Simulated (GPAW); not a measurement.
# ScI3 monolayer in an electric field

How does ScI3 monolayer screen a perpendicular field?

Method: GPAW, PAW setups; layer in a repeated cell with vacuum, relaxation of atoms and in-plane cell, in the first sound run; inputs show where later runs differ, in GPAW 26.7.0.

Report form: the programs' logs are mostly left out.

### 1. The structure

The cell holds 8 atoms: 6 I and 2 Sc. Cell: a = 7.628 Å, b = 7.628 Å, c = 19.478 Å, α = 90.0°, β = 90.0°, γ = 120.0°. Vacuum lies along c.

### 2. Relaxing the atoms

Forces are removed first; all later runs use this geometry.

run.py

```python
import json
import numpy as np
from ase import Atoms
from ase.filters import FrechetCellFilter
from ase.optimize import BFGS
from gpaw import GPAW, PW

slab = Atoms(
    ['I', 'I', 'I', 'Sc', 'Sc', 'I', 'I', 'I'],
    positions=[
        [4.88160, 0.00000, 8.00000],
        [-2.44080, 4.22759, 8.00000],
        [1.37295, 2.37802, 8.00000],
        [-0.00000, 4.40374, 9.73907],
        [3.81375, 2.20187, 9.73907],
        [2.74590, 0.00000, 11.47814],
        [-1.37295, 2.37802, 11.47814],
        [2.44080, 4.22759, 11.47814]],
    cell=[[7.6275, 0.0, 0.0], [-3.81375, 6.60561, 0.0], [0.0, 0.0, 19.4781]],
    pbc=[True, True, True])

slab.calc = GPAW(mode=PW(600), xc='PBE', kpts={'size': (6, 6, 1), 'gamma': True},
                 occupations={'name': 'fermi-dirac', 'width': 0.05}, nbands='160%',
                 convergence={'density': 1e-05}, maxiter=200,
                 symmetry={'tolerance': 1e-3}, txt='slab.txt')
result = {}
# The in-plane cell is free; stress needs a cell that repeats along all three vectors
path = []
opt = BFGS(FrechetCellFilter(slab, mask=[1, 1, 0, 0, 0, 1]), maxstep=0.2)
opt.attach(lambda: path.append((slab.get_potential_energy(), slab.positions.tolist(), slab.get_forces().tolist())))
result['relaxed'] = bool(opt.run(fmax=0.02, steps=45))
result['path'] = path
result['cell'] = slab.cell.tolist()
print('in-plane lattice', slab.cell.cellpar().round(4)[[0, 1, 5]])
energy = slab.get_potential_energy()
fermi = slab.calc.get_fermi_level()
v = slab.calc.get_electrostatic_potential().mean((0, 1)) - fermi
n = slab.calc.get_pseudo_density().mean((0, 1))
L = slab.cell[2, 2]
z = np.arange(len(v)) * L / len(v)
low, high = slab.positions[:, 2].min(), slab.positions[:, 2].max()
below, above = np.interp([low - 5.8, high + 5.8], z, v)
slopes = [np.interp(x, z, np.gradient(v, z)) for x in (low - 5.8, high + 5.8)]
eps = np.array([[slab.calc.get_eigenvalues(k, s) for k in range(len(slab.calc.get_ibz_k_points()))]
                for s in range(slab.calc.get_number_of_spins())]) - fermi
top, bottom = eps[eps < 0].max(), eps[eps > 0].min()
dipole = slab.get_dipole_moment()[2]
print(f'energy {energy:.4f} eV, Fermi level {fermi:.4f} eV, dipole {dipole:.5f} e A')
print(f'potential 5.8 A off the faces, from the Fermi level: lower {below:.4f} eV, upper {above:.4f} eV')
print(f'slope of the potential there: lower {slopes[0]:.5f}, upper {slopes[1]:.5f} eV/A')
print(f'nearest levels on the mesh: {top:.4f} and {bottom:.4f} eV')
print('magnetic moment', round(slab.get_magnetic_moment(), 3))
result.update(energy=energy, fermi=fermi, dipole=dipole, below=below, above=above, slopes=slopes, edges=[top, bottom],
              z=z.tolist(), v=v.tolist(), n=n.tolist(), positions=slab.positions.tolist(),
              forces=slab.get_forces(apply_constraint=False).tolist(), moments=slab.get_magnetic_moments().tolist())
json.dump(result, open('result.json', 'w'))
```

Run with:

```sh
OMP_NUM_THREADS=1 OPENBLAS_NUM_THREADS=1 python run.py
```

It took 53 min on 1 thread of Arm Neoverse V2, shared host; peak memory 1.2 GiB.

This step gave:

- dipole along the normal: 0.001903 e·Å
- levels nearest the Fermi level on the mesh: -1.049, 1.208 eV from the Fermi level

The electrostatic potential energy of an electron (without an applied field's), less the Fermi level, planar mean by z:

z (Å), electrostatic potential energy of an electron (without an applied field's), less the Fermi level, planar mean (eV) and a bar from the least value:
```
        0        5.3 ##############################
        1        5.3 ##############################
        2        5.3 ##############################
        3        5.3 ##############################
        4        5.3 ##############################
        5        5.3 ##############################
        6        5.2 ##############################
        7        3.1 ##########################
        8      -13.2 
        9       -1.0 ####################
       10       -2.9 #################
       11       -7.3 ##########
       12       -2.8 #################
       13        4.8 #############################
       14        5.3 ##############################
       15        5.3 ##############################
       16        5.3 ##############################
       17        5.3 ##############################
       18        5.3 ##############################
       19        5.3 ##############################
```

The pseudo valence density, planar mean oscillates, so the rows of the table below give means over windows of 1 Å about each position, cut where the curve ends. Its maxima inside the range that stand out by 2 % of the span (Å: e/Å³): 7.7: 0.242, 8.5: 0.272, 9.7: 0.505, 11.0: 0.272, 11.8: 0.242. Its minima: 8.0: 0.126, 9.0: 0.208, 10.4: 0.208, 11.5: 0.126.

Pseudo valence density, planar mean against z; means over each step:

z (Å), pseudo valence density, planar mean (e/Å³) and a bar:
```
        4      0.000 
        5      0.000 
        6      0.008 #
        7      0.113 #########
        8      0.194 ################
        9      0.261 ######################
       10      0.358 ##############################
       11      0.215 ##################
       12      0.185 ################
       13      0.032 ###
       14      0.002 
       15      0.000 
       16      0.000
```

The relaxation lowered the energy of the cell by 0.289 eV (energies extrapolated to zero smearing; the optimiser's log prints free energies). The largest force left on a free atom is 0.0025 eV/Å.

### 3. The slab's potential

The work function is the vacuum plateau of the electrostatic potential less the Fermi level; a dipole layer lets the two faces have plateaus of their own.

This step: GPAW, PAW setups; slab in vacuum (GPAW 26.7.0).

The cell differs from the one that the last finished run ended in (c 19.478 → 19.363 Å).

run.py

```python
import json
import numpy as np
from ase import Atoms
from gpaw import GPAW, PW

slab = Atoms(
    ['I', 'I', 'I', 'Sc', 'Sc', 'I', 'I', 'I'],
    positions=[
        [4.71916, -0.00000, 8.00000],
        [-2.35958, 4.08691, 8.00000],
        [1.31474, 2.27719, 8.00000],
        [-0.00000, 4.24274, 9.68137],
        [3.67432, 2.12137, 9.68137],
        [2.62948, 0.00000, 11.36274],
        [-1.31474, 2.27719, 11.36274],
        [2.35958, 4.08691, 11.36274]],
    cell=[[7.34864, -0.0, 0.0], [-3.67432, 6.36411, 0.0], [0.0, 0.0, 19.3627]],
    pbc=[True, True, False])

slab.calc = GPAW(mode=PW(400), xc='PBE', kpts={'size': (6, 6, 1), 'gamma': True},
                 occupations={'name': 'fermi-dirac', 'width': 0.05}, nbands='160%',
                 convergence={'density': 1e-05}, maxiter=200,
                 poissonsolver={'dipolelayer': 'xy'},
                 symmetry={'tolerance': 1e-3}, txt='slab.txt')
result = {}
energy = slab.get_potential_energy()
fermi = slab.calc.get_fermi_level()
v = slab.calc.get_electrostatic_potential().mean((0, 1)) - fermi
n = slab.calc.get_pseudo_density().mean((0, 1))
L = slab.cell[2, 2]
z = np.arange(len(v)) * L / len(v)
low, high = slab.positions[:, 2].min(), slab.positions[:, 2].max()
below, above = np.interp([low - 5.8, high + 5.8], z, v)
slopes = [np.interp(x, z, np.gradient(v, z)) for x in (low - 5.8, high + 5.8)]
eps = np.array([[slab.calc.get_eigenvalues(k, s) for k in range(len(slab.calc.get_ibz_k_points()))]
                for s in range(slab.calc.get_number_of_spins())]) - fermi
top, bottom = eps[eps < 0].max(), eps[eps > 0].min()
dipole = slab.get_dipole_moment()[2]
print(f'energy {energy:.4f} eV, Fermi level {fermi:.4f} eV, dipole {dipole:.5f} e A')
print(f'potential 5.8 A off the faces, from the Fermi level: lower {below:.4f} eV, upper {above:.4f} eV')
print(f'slope of the potential there: lower {slopes[0]:.5f}, upper {slopes[1]:.5f} eV/A')
print(f'nearest levels on the mesh: {top:.4f} and {bottom:.4f} eV')
print('magnetic moment', round(slab.get_magnetic_moment(), 3))
result.update(energy=energy, fermi=fermi, dipole=dipole, below=below, above=above, slopes=slopes, edges=[top, bottom],
              z=z.tolist(), v=v.tolist(), n=n.tolist(), positions=slab.positions.tolist(),
              forces=slab.get_forces(apply_constraint=False).tolist(), moments=slab.get_magnetic_moments().tolist())
json.dump(result, open('result.json', 'w'))
```

It took 1.9 min on 1 thread; peak memory 0.46 GiB.

This step gave:

```yaml
dipole_along_the_normal: 0.001900 e·Å
levels_nearest_the_fermi_level_on_the_mesh: -1.086, 1.173 eV from the Fermi level
upper_work_function: 5.249 eV
lower_work_function: 5.254 eV
upper_ionisation_energy: 6.335 eV
```

Table of electrostatic potential energy of an electron (without an applied field's), less the Fermi level, planar mean by z:

```csv
z (Å),"electrostatic potential energy of an electron (without an applied field's), less the Fermi level, planar mean (eV)"
0.0,5.25
0.5,5.25
1.0,5.25
1.5,5.25
2.0,5.25
2.5,5.25
3.0,5.25
3.5,5.25
4.0,5.25
4.5,5.25
5.0,5.25
5.5,5.22
6.0,5.12
6.5,4.65
7.0,2.66
7.5,-4.59
8.0,-13.3
8.5,-5.75
9.0,-1.03
9.5,-3.32
10.0,-2.52
10.5,-1.38
11.0,-8.56
11.5,-12.4
12.0,-1.83
12.5,3.50
13.0,4.85
13.5,5.16
14.0,5.23
14.5,5.24
15.0,5.25
15.5,5.25
16.0,5.25
16.5,5.25
17.0,5.25
17.5,5.25
18.0,5.25
18.5,5.25
19.0,5.25
```

The pseudo valence density, planar mean oscillates, so the rows of the table below give means over windows of 1.08 Å about each position, cut where the curve ends. Its maxima inside the range that stand out by 2 % of the span (Å: e/Å³): 7.5: 0.248, 8.6: 0.268, 9.7: 0.505, 10.8: 0.268, 11.8: 0.248. Its minima: 8.0: 0.124, 9.0: 0.209, 10.3: 0.209, 11.4: 0.124.

Table of pseudo valence density, planar mean by z; means over each step:

z (Å), pseudo valence density, planar mean (e/Å³) and a bar:
```
     3.78      0.000 
     4.86      0.000 
     5.94      0.009 #
     7.02      0.129 #############
     8.10      0.202 ####################
     9.18      0.310 ##############################
    10.26      0.295 #############################
    11.34      0.200 ###################
    12.42      0.115 ###########
    13.50      0.007 #
    14.58      0.000 
    15.66      0.000
```

The layer is gapped, so the Fermi level lies somewhere inside the gap, set by smearing and numerics, and these work functions are no property of the material; the band edges below the vacuum level are. The potential is flat to 3.7e-5 eV/Å where it is read, so the vacuum is wide enough.

### 4. Field on

A uniform field along the normal polarises the slab; the atoms stay fixed, so this is the electronic response alone.

run.py, as its differences from that of step 3:

```diff
@@ -4,2 +4,3 @@
 from gpaw import GPAW, PW
+from gpaw.external import ConstantElectricField
 
@@ -23,2 +24,3 @@
                  poissonsolver={'dipolelayer': 'xy'},
+                 external=ConstantElectricField(-0.2, [0, 0, 1]),
                  symmetry={'tolerance': 1e-3}, txt='slab.txt')
```

Elapsed: 5.6 min, on 1 thread; peak memory 0.74 GiB.

Numbers from this step:

```
dipole along the normal                                         : -0.2738 e·Å
levels nearest the Fermi level on the mesh                      : -1.097, 1.160 eV from the Fermi level
potential below the slab, the applied field's own ramp left out : 4.711 eV from the Fermi level
potential above the slab, the applied field's own ramp left out : 5.771 eV from the Fermi level
```

The electrostatic potential energy of an electron (without an applied field's), less the Fermi level, planar mean by z:

```csv
z (Å),"electrostatic potential energy of an electron (without an applied field's), less the Fermi level, planar mean (eV)"
0.0,5.24
0.5,4.71
1.0,4.71
1.5,4.71
2.0,4.71
2.5,4.71
3.0,4.71
3.5,4.71
4.0,4.71
4.5,4.71
5.0,4.71
5.5,4.69
6.0,4.59
6.5,4.14
7.0,2.19
7.5,-4.99
8.0,-13.6
8.5,-5.96
9.0,-1.16
9.5,-3.36
10.0,-2.48
10.5,-1.26
11.0,-8.35
11.5,-12.1
12.0,-1.44
12.5,3.96
13.0,5.35
13.5,5.67
14.0,5.75
14.5,5.77
15.0,5.77
15.5,5.77
16.0,5.77
16.5,5.77
17.0,5.77
17.5,5.77
18.0,5.77
18.5,5.77
19.0,5.72
```

Force by atom:

```csv
atom,x (eV/Å),y (eV/Å),z (eV/Å),size
I1,-0.019,0.000,0.035,0.039
I2,0.009,-0.016,0.035,0.039
I3,0.009,0.016,0.035,0.039
Sc4,0.000,0.000,-0.105,0.105
Sc5,0.000,0.000,-0.105,0.105
I6,-0.015,0.000,0.036,0.039
I7,0.008,-0.013,0.036,0.039
I8,0.007,0.013,0.036,0.039
```

The dipole is now -0.274 e Å, against 0.0019 in the run without a field.

### 5. Field on

run.py, as its differences from that of step 4:

```diff
@@ -24,3 +24,3 @@
                  poissonsolver={'dipolelayer': 'xy'},
-                 external=ConstantElectricField(-0.2, [0, 0, 1]),
+                 external=ConstantElectricField(-0.1, [0, 0, 1]),
                  symmetry={'tolerance': 1e-3}, txt='slab.txt')
```

Elapsed: 5.6 min, on 1 thread; peak memory 0.74 GiB.

Numbers from this step:

```yaml
dipole_along_the_normal: -0.1369 e·Å
levels_nearest_the_fermi_level_on_the_mesh: -1.094, 1.165 eV from the Fermi level
potential_below_the_slab_the_applied_field_s_own_ramp_left_out: 4.979 eV from the Fermi level
potential_above_the_slab_the_applied_field_s_own_ramp_left_out: 5.509 eV from the Fermi level
```

Table of electrostatic potential energy of an electron (without an applied field's), less the Fermi level, planar mean by z:

z (Å), electrostatic potential energy of an electron (without an applied field's), less the Fermi level, planar mean (eV) and a bar from the least value:
```
        0        5.2 ##############################
        1        5.0 #############################
        2        5.0 #############################
        3        5.0 #############################
        4        5.0 #############################
        5        5.0 #############################
        6        4.9 #############################
        7        2.4 #########################
        8      -13.5 
        9       -1.1 ####################
       10       -2.5 #################
       11       -8.5 ########
       12       -1.6 ###################
       13        5.1 #############################
       14        5.5 ##############################
       15        5.5 ##############################
       16        5.5 ##############################
       17        5.5 ##############################
       18        5.5 ##############################
       19        5.5 ##############################
```

Force by atom:

```csv
atom,x (eV/Å),y (eV/Å),z (eV/Å),size
I1,-0.0103,0.0000,0.0182,0.0209
I2,0.0051,-0.0089,0.0182,0.0209
I3,0.0052,0.0089,0.0182,0.0209
Sc4,0.0000,0.0000,-0.0525,0.0525
Sc5,0.0000,0.0000,-0.0525,0.0525
I6,-0.0064,0.0000,0.0168,0.0180
I7,0.0032,-0.0056,0.0168,0.0180
I8,0.0032,0.0056,0.0169,0.0180
```

The dipole is now -0.137 e Å, against 0.0019 in the run without a field.

### 6. In a field

run.py, as its differences from that of step 5:

```diff
@@ -24,3 +24,3 @@
                  poissonsolver={'dipolelayer': 'xy'},
-                 external=ConstantElectricField(-0.1, [0, 0, 1]),
+                 external=ConstantElectricField(-0.05, [0, 0, 1]),
                  symmetry={'tolerance': 1e-3}, txt='slab.txt')
```

The job ended after 6 min (1 thread; peak memory 0.74 GiB).

The electrostatic potential energy of an electron (without an applied field's), less the Fermi level, planar mean by z:

z (Å), electrostatic potential energy of an electron (without an applied field's), less the Fermi level, planar mean (eV) and a bar from the least value:
```
      0.0        5.2 ##############################
      0.5        5.1 ##############################
      1.0        5.1 ##############################
      1.5        5.1 ##############################
      2.0        5.1 ##############################
      2.5        5.1 ##############################
      3.0        5.1 ##############################
      3.5        5.1 ##############################
      4.0        5.1 ##############################
      4.5        5.1 ##############################
      5.0        5.1 ##############################
      5.5        5.1 ##############################
      6.0        5.0 #############################
      6.5        4.5 #############################
      7.0        2.5 #########################
      7.5       -4.7 ##############
      8.0      -13.4 
      8.5       -5.8 ############
      9.0       -1.1 ####################
      9.5       -3.3 ################
     10.0       -2.5 #################
     10.5       -1.4 ###################
     11.0       -8.5 ########
     11.5      -12.3 ##
     12.0       -1.7 ###################
     12.5        3.6 ###########################
     13.0        5.0 #############################
     13.5        5.3 ##############################
     14.0        5.3 ##############################
     14.5        5.4 ##############################
     15.0        5.4 ##############################
     15.5        5.4 ##############################
     16.0        5.4 ##############################
     16.5        5.4 ##############################
     17.0        5.4 ##############################
     17.5        5.4 ##############################
     18.0        5.4 ##############################
     18.5        5.4 ##############################
     19.0        5.4 ##############################
```

### 7. Field on

run.py, as its differences from that of step 6:

```diff
@@ -24,3 +24,3 @@
                  poissonsolver={'dipolelayer': 'xy'},
-                 external=ConstantElectricField(-0.05, [0, 0, 1]),
+                 external=ConstantElectricField(0.05, [0, 0, 1]),
                  symmetry={'tolerance': 1e-3}, txt='slab.txt')
```

Run time: 6 min. Hardware: 1 thread; peak memory 0.74 GiB.

Table of electrostatic potential energy of an electron (without an applied field's), less the Fermi level, planar mean by z:

```csv
z (Å),"electrostatic potential energy of an electron (without an applied field's), less the Fermi level, planar mean (eV)"
0.0,5.23
0.5,5.37
1.0,5.37
1.5,5.37
2.0,5.37
2.5,5.37
3.0,5.37
3.5,5.37
4.0,5.37
4.5,5.37
5.0,5.36
5.5,5.34
6.0,5.23
6.5,4.76
7.0,2.75
7.5,-4.51
8.0,-13.3
8.5,-5.71
9.0,-1.02
9.5,-3.33
10.0,-2.55
10.5,-1.43
11.0,-8.64
11.5,-12.5
12.0,-1.95
12.5,3.37
13.0,4.71
13.5,5.02
14.0,5.08
14.5,5.10
15.0,5.10
15.5,5.10
16.0,5.10
16.5,5.10
17.0,5.10
17.5,5.10
18.0,5.10
18.5,5.10
19.0,5.12
```

### 8. Field on

run.py, as its differences from that of step 7:

```diff
@@ -24,3 +24,3 @@
                  poissonsolver={'dipolelayer': 'xy'},
-                 external=ConstantElectricField(0.05, [0, 0, 1]),
+                 external=ConstantElectricField(0.1, [0, 0, 1]),
                  symmetry={'tolerance': 1e-3}, txt='slab.txt')
```

It took 5.7 min on 1 thread; peak memory 0.74 GiB.

The electrostatic potential energy of an electron (without an applied field's), less the Fermi level, planar mean by z:

```csv
z (Å),"electrostatic potential energy of an electron (without an applied field's), less the Fermi level, planar mean (eV)"
0.0,5.24
0.5,5.51
1.0,5.51
1.5,5.51
2.0,5.51
2.5,5.51
3.0,5.51
3.5,5.51
4.0,5.51
4.5,5.51
5.0,5.50
5.5,5.48
6.0,5.37
6.5,4.89
7.0,2.87
7.5,-4.41
8.0,-13.2
8.5,-5.65
9.0,-0.988
9.5,-3.31
10.0,-2.55
10.5,-1.46
11.0,-8.69
11.5,-12.5
12.0,-2.04
12.5,3.26
13.0,4.60
13.5,4.89
14.0,4.96
14.5,4.98
15.0,4.98
15.5,4.98
16.0,4.98
16.5,4.98
17.0,4.98
17.5,4.98
18.0,4.98
18.5,4.98
19.0,5.01
```

The dipole is now 0.137 e Å, against 0.0019 in the run without a field.

[end of part 1 of 2]

[Logs are printed without paths, hosts, clocks, repeated set-up lines and the standing remarks that a program may print on its own settings, such as how far it seeks lower states.]

[Hosts, paths, dates, database ids (printed as entryN), source tags and the programs' standing remarks are cut or masked in the printed files.]
